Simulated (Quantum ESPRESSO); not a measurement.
# 2H-WSeTe, 1 layer: a series in biaxial strain, part 3 of 8

What law, if any, do the results for 2H-WSeTe, 1 layer follow against biaxial strain?

Quantum ESPRESSO 7.5; plane-wave DFT, PBE, GBRV ultrasoft pseudopotentials.

So far. Step 2 (Variable-cell relaxation of the reference):  The last row is no step: it is a fresh SCF in the final cell with a new plane-wave basis, -0 meV from the row before. Step 3 (Relaxing the ions, -4 %): The relaxation lowers the energy by 18 meV an atom.

### Step 4. SCF with pw.x, -4 %

The self-consistent run of this member.

File m0.scf.in:

```
&control
  prefix = 'm0.scf'
  outdir = './out'
  pseudo_dir = './pseudo'
  calculation = 'scf'
  tprnfor = .true.
  tefield = .true.
  dipfield = .true.
/
&system
  ibrav = 0
  nat = 3
  ntyp = 3
  ecutwfc = 40
  ecutrho = 200
  occupations = 'smearing'
  smearing = 'fd'
  degauss = 0.002
  edir = 3
  emaxpos = 0.97
  eopreg = 0.04
  eamp = 0.0
  nbnd = 17
/
&electrons
  conv_thr = 1e-09
  mixing_beta = 0.4
  electron_maxstep = 120
  mixing_mode = 'plain'
/
ATOMIC_SPECIES
  Te  127.6000  te_pbe_v1.uspp.F.UPF
  W   183.8400  w_pbe_v1.2.uspp.F.UPF
  Se  78.9710  se_pbe_v1.uspp.F.UPF
CELL_PARAMETERS angstrom
  3.30244993824000 0.00000000000000 0.00000000000000
  -1.65122496864000 2.86000554144000 0.00000000000000
  0.00000000000000 0.00000000000000 18.85754675600000
ATOMIC_POSITIONS crystal
  Te  0.333333333300 0.666666666700 0.403902498700
  W   0.000000000000 0.000000000000 0.507076185300
  Se  0.333333333300 0.666666666700 0.595870553100
K_POINTS automatic
  12 12 1 0 0 0
```

On the command line:

```console
$ OMP_NUM_THREADS=1 mpirun -n 4 pw.x -nk 4 -in m0.scf.in > m0.scf.out
```

The program printed:

```text
[banner, memory and clock lines left out]
Program PWSCF v.7.5 starts
[citation notice left out]

[...]
bravais-lattice index     =            0
     lattice parameter (alat)  =       6.2407  a.u.
     unit-cell volume          =    1201.9459 (a.u.)^3
     number of atoms/cell      =            3
     number of atomic types    =            3
     number of electrons       =        26.00
     number of Kohn-Sham states=           17
     kinetic-energy cutoff     =      40.0000  Ry
     charge density cutoff     =     200.0000  Ry
     scf convergence threshold =      1.0E-09
     mixing beta               =       0.4000
     number of iterations used =            8  plain     mixing
     Exchange-correlation= SLA  PW   PBE  PBE
                           (   1   4   3   4   0   0   0)

[...]
PseudoPot. # 1 for Te read from file:
     ./pseudo/te_pbe_v1.uspp.F.UPF
     Pseudo is Ultrasoft + core correction, Zval =  6.0
     Generated by new atomic code, or converted to UPF format
     Using radial grid of  891 points,  5 beta functions with:
                l(1) =   0
                l(2) =   0
                l(3) =   1
                l(4) =   1
                l(5) =   2
     Q(r) pseudized with  6 coefficients,  rinner =    1.800   1.800   1.800
                                                       1.800   1.800

     PseudoPot. # 2 for W  read from file:
     ./pseudo/w_pbe_v1.2.uspp.F.UPF
     Pseudo is Ultrasoft + core correction, Zval = 14.0
     Generated by new atomic code, or converted to UPF format
     Using radial grid of  923 points,  8 beta functions with:
                l(1) =   0
                l(2) =   0
                l(3) =   0
                l(4) =   1
                l(5) =   1
                l(6) =   2
                l(7) =   2
                l(8) =   3
     Q(r) pseudized with  6 coefficients,  rinner =    1.350   1.350   1.350
                                                       1.350   1.350   1.350
                                                       1.350

     PseudoPot. # 3 for Se read from file:
     ./pseudo/se_pbe_v1.uspp.F.UPF
     Pseudo is Ultrasoft + core correction, Zval =  6.0
     Generated by new atomic code, or converted to UPF format
     Using radial grid of  877 points,  6 beta functions with:
                l(1) =   0
                l(2) =   0
                l(3) =   1
                l(4) =   1
                l(5) =   2
                l(6) =   2
     Q(r) pseudized with  8 coefficients,  rinner =    1.300   1.300   1.300
                                                       1.300   1.300

     atomic species   valence    mass     pseudopotential
     Te                6.00   127.60000     Te( 1.00)
     W                14.00   183.84000     W ( 1.00)
     Se                6.00    78.97100     Se( 1.00)

     No symmetry found

[...]
number of k points=    74  Fermi-Dirac smearing, width (Ry)=  0.0020
[...]
Dense  grid:    57203 G-vectors     FFT dimensions: (  30,  30, 162)

     Smooth grid:    41147 G-vectors     FFT dimensions: (  25,  25, 144)

     Initial potential from superposition of free atoms

     starting charge      25.8994, renormalised to      26.0000

     negative rho (up, down):  6.485E-02 0.000E+00

     Adding external electric field

     Computed dipole along edir(3) :
        Dipole                0.0114 Ry au,          0.0289 Debye
        Dipole field          0.0001 Ry au,

        Potential amp.       -0.0081 Ry
        Total length         34.2102 bohr

     Starting wfcs are   21 randomized atomic wfcs

     per-process dynamical memory:    71.8 Mb

     Self-consistent Calculation

     iteration #  1     ecut=    40.00 Ry     beta= 0.40
     Davidson diagonalization with overlap
     ethr =  1.00E-02,  avg # of iterations =  2.0

     Threshold (ethr) on eigenvalues was too large:
     Diagonalizing with lowered threshold

     Davidson diagonalization with overlap
     ethr =  8.39E-04,  avg # of iterations =  1.0

     negative rho (up, down):  6.613E-02 0.000E+00

     Adding external electric field

     Computed dipole along edir(3) :
        Dipole               -0.5667 Ry au,         -1.4403 Debye
        Dipole field         -0.0059 Ry au,

        Potential amp.        0.4054 Ry
        Total length         34.2102 bohr

     total energy              =    -229.19405720 Ry
     estimated scf accuracy    <       0.23210986 Ry

     iteration #  2     ecut=    40.00 Ry     beta= 0.40
[...]
negative rho (up, down):  6.601E-02 0.000E+00

[...]
Dipole                0.0611 Ry au,          0.1552 Debye
[...]
total energy              =    -229.10096223 Ry
     estimated scf accuracy    <       2.04314440 Ry

     iteration #  3     ecut=    40.00 Ry     beta= 0.40
[...]
negative rho (up, down):  6.632E-02 0.000E+00

[...]
Dipole               -0.0736 Ry au,         -0.1871 Debye
[...]
total energy              =    -229.27507995 Ry
     estimated scf accuracy    <       0.08607649 Ry

     iteration #  4     ecut=    40.00 Ry     beta= 0.40
[...]
negative rho (up, down):  6.734E-02 0.000E+00

[...]
Dipole               -0.0695 Ry au,         -0.1766 Debye
[...]
total energy              =    -229.28398954 Ry
     estimated scf accuracy    <       0.01240575 Ry

     iteration #  5     ecut=    40.00 Ry     beta= 0.40
[...]
negative rho (up, down):  6.787E-02 0.000E+00

[...]
Dipole               -0.0706 Ry au,         -0.1795 Debye
[...]
total energy              =    -229.28542918 Ry
     estimated scf accuracy    <       0.00052298 Ry

     iteration #  6     ecut=    40.00 Ry     beta= 0.40
[...]
negative rho (up, down):  6.806E-02 0.000E+00

[...]
Dipole               -0.0749 Ry au,         -0.1903 Debye
[...]
total energy              =    -229.28552612 Ry
     estimated scf accuracy    <       0.00013138 Ry

[...]
iteration #  9     ecut=    40.00 Ry     beta= 0.40
[...]
negative rho (up, down):  6.801E-02 0.000E+00

[...]
Dipole               -0.0751 Ry au,         -0.1909 Debye
[...]
total energy              =    -229.28555563 Ry
     estimated scf accuracy    <       0.00000021 Ry

     iteration # 10     ecut=    40.00 Ry     beta= 0.40
[...]
negative rho (up, down):  6.800E-02 0.000E+00

[...]
Dipole               -0.0752 Ry au,         -0.1911 Debye
[...]
total energy              =    -229.28555573 Ry
     estimated scf accuracy    <       0.00000011 Ry

     iteration # 11     ecut=    40.00 Ry     beta= 0.40
[...]
negative rho (up, down):  6.800E-02 0.000E+00

[...]
Dipole               -0.0751 Ry au,         -0.1910 Debye
[...]
total energy              =    -229.28555575 Ry
     estimated scf accuracy    <          4.4E-09 Ry

     iteration # 12     ecut=    40.00 Ry     beta= 0.40
[...]
negative rho (up, down):  6.800E-02 0.000E+00

[...]
Dipole               -0.0752 Ry au,         -0.1911 Debye
[...]
End of self-consistent calculation

          k = 0.0000 0.0000 0.0000 (  5171 PWs)   bands (ev):

   -72.7983 -37.0923 -36.8909 -36.8909 -13.2634 -11.9670  -5.1352  -1.7006
    -0.8128  -0.8128   0.4628   0.6070   0.6070   4.2221   4.2221   5.1214
     5.1215

          k = 0.0000 0.0962 0.0000 (  5157 PWs)   bands (ev):

   -72.7977 -37.0896 -36.9054 -36.8942 -13.1612 -11.8799  -4.9944  -1.7985
    -1.0330  -0.7482   0.2691   0.4717   0.6218   3.8589   4.2458   4.4018
     4.8863

[...]
the Fermi energy is     1.7074 ev

!    total energy              =    -229.28555576 Ry
     estimated scf accuracy    <          8.0E-10 Ry
     smearing contrib. (-TS)   =      -0.00000000 Ry
     internal energy E=F+TS    =    -229.28555576 Ry

     The total energy is F=E-TS. E is the sum of the following terms:
     one-electron contribution =    -883.00935790 Ry
     hartree contribution      =     442.79748115 Ry
     xc contribution           =     -85.53132726 Ry
     ewald contribution        =     296.45758914 Ry
     electric field correction =       0.00005910 Ry

     convergence has been achieved in  12 iterations

     negative rho (up, down):  6.800E-02 0.000E+00

     Forces acting on atoms (cartesian axes, Ry/au):

     atom    1 type  1   force =    -0.00000012    0.00000002   -0.00008373
     atom    2 type  2   force =     0.00000019   -0.00000002   -0.00015052
     atom    3 type  3   force =    -0.00000007    0.00000000    0.00023425

     Total force =     0.000291     Total SCF correction =     0.000082
     SCF correction compared to forces is large: reduce conv_thr to get better values

[...]
```

The job ended after 33 s (4 MPI ranks of Arm Neoverse V2, shared host; peak memory 0.51 GiB; 2.2 min of CPU time).

Read from the output:

```
free energy                          : -3119.5889 eV
Fermi energy                         : 1.707 eV
dipole along the normal              : -0.03979 e·Å
valence top, on the run's zero       : 1.041 eV
conduction bottom, on the run's zero : 2.375 eV
gap by band count                    : 1.334 eV
```

### Step 5. Electrostatic potential, -4 %

plot_num = 11 writes the bare and Hartree potential, from which vacuum levels or, in a crystal, the mean potential are read.

File m0.pot.in:

```
&inputpp
  prefix = 'm0.scf'
  outdir = './out'
  filplot = 'm0.pot.dat'
  plot_num = 11
/
```

On the command line:

```console
$ OMP_NUM_THREADS=1 mpirun -n 4 pp.x -in m0.pot.in > m0.pot.out
```

The program printed:

```text
[banner, memory and clock lines left out]
Program POST-PROC v.7.5 starts

          URL

     ./out/m0.scf.save/

     IMPORTANT: XC functional enforced from input :
     Exchange-correlation= PBE
                           (   1   4   3   4   0   0   0)
     Any further DFT definition will be discarded
     Please, verify this is what you really want

     negative rho (up, down):  6.800E-02 0.000E+00

     Adding external electric field

     Computed dipole along edir(3) :
        Dipole               -0.0752 Ry au,         -0.1911 Debye
        Dipole field         -0.0008 Ry au,

        Potential amp.        0.0538 Ry
        Total length         34.2102 bohr

     Calling punch_plot, plot_num =  11

     Adding external electric field

     Computed dipole along edir(3) :
        Dipole               -0.0752 Ry au,         -0.1911 Debye
        Dipole field         -0.0008 Ry au,

        Potential amp.        0.0538 Ry
        Total length         34.2102 bohr

     Writing data to file  m0.pot.dat
     Message from routine chdens:
     namelist plot not found or invalid, exiting
```

Run time: 1 s. Hardware: 4 MPI ranks; peak memory 0.13 GiB.

Numbers from this step:

```
slope of the potential above                                          : 1.01e-4 eV/Å
upper vacuum line continued to the top atoms, over the valence top    : 5.184 eV
slope of the potential below                                          : -1.39e-4 eV/Å
lower vacuum line continued to the bottom atoms, over the valence top : 4.422 eV
vacuum level at the upper face over the valence top of the mesh       : 5.185 eV
vacuum level at the lower face over the valence top of the mesh       : 4.422 eV
```

Electrostatic potential energy of an electron, with the sawtooth; zero at the highest filled level of the SCF mesh. Potential energy, planar mean against z:

z (Å), potential energy, planar mean (eV) and a bar from the least value:
```
        0        4.6 ###################
        1        4.4 ###################
        2        4.4 ###################
        3        4.4 ###################
        4        4.4 ###################
        5        4.4 ###################
        6        3.6 ##################
        7        6.4 #####################
        8       15.5 ##############################
        9       -7.1 #######
       10       -8.5 ######
       11      -14.0 
       12       -0.3 ##############
       13        4.9 ###################
       14        5.2 ####################
       15        5.2 ####################
       16        5.2 ####################
       17        5.2 ####################
       18        5.2 ####################
```

[end of part 3 of 8]

[Logs are printed without paths, hosts, clocks, repeated set-up lines and the standing remarks that a program may print on its own settings, such as how far it seeks lower states.]

[Hosts, paths, dates, database ids (printed as entryN), source tags and the programs' standing remarks are cut or masked in the printed files.]

[Maps of the electrostatic potential energy from the unnamed code leave out the sawtooth potential of an applied field or a dipole correction, so their vacuum need not be flat; planar profiles and work functions include it.]
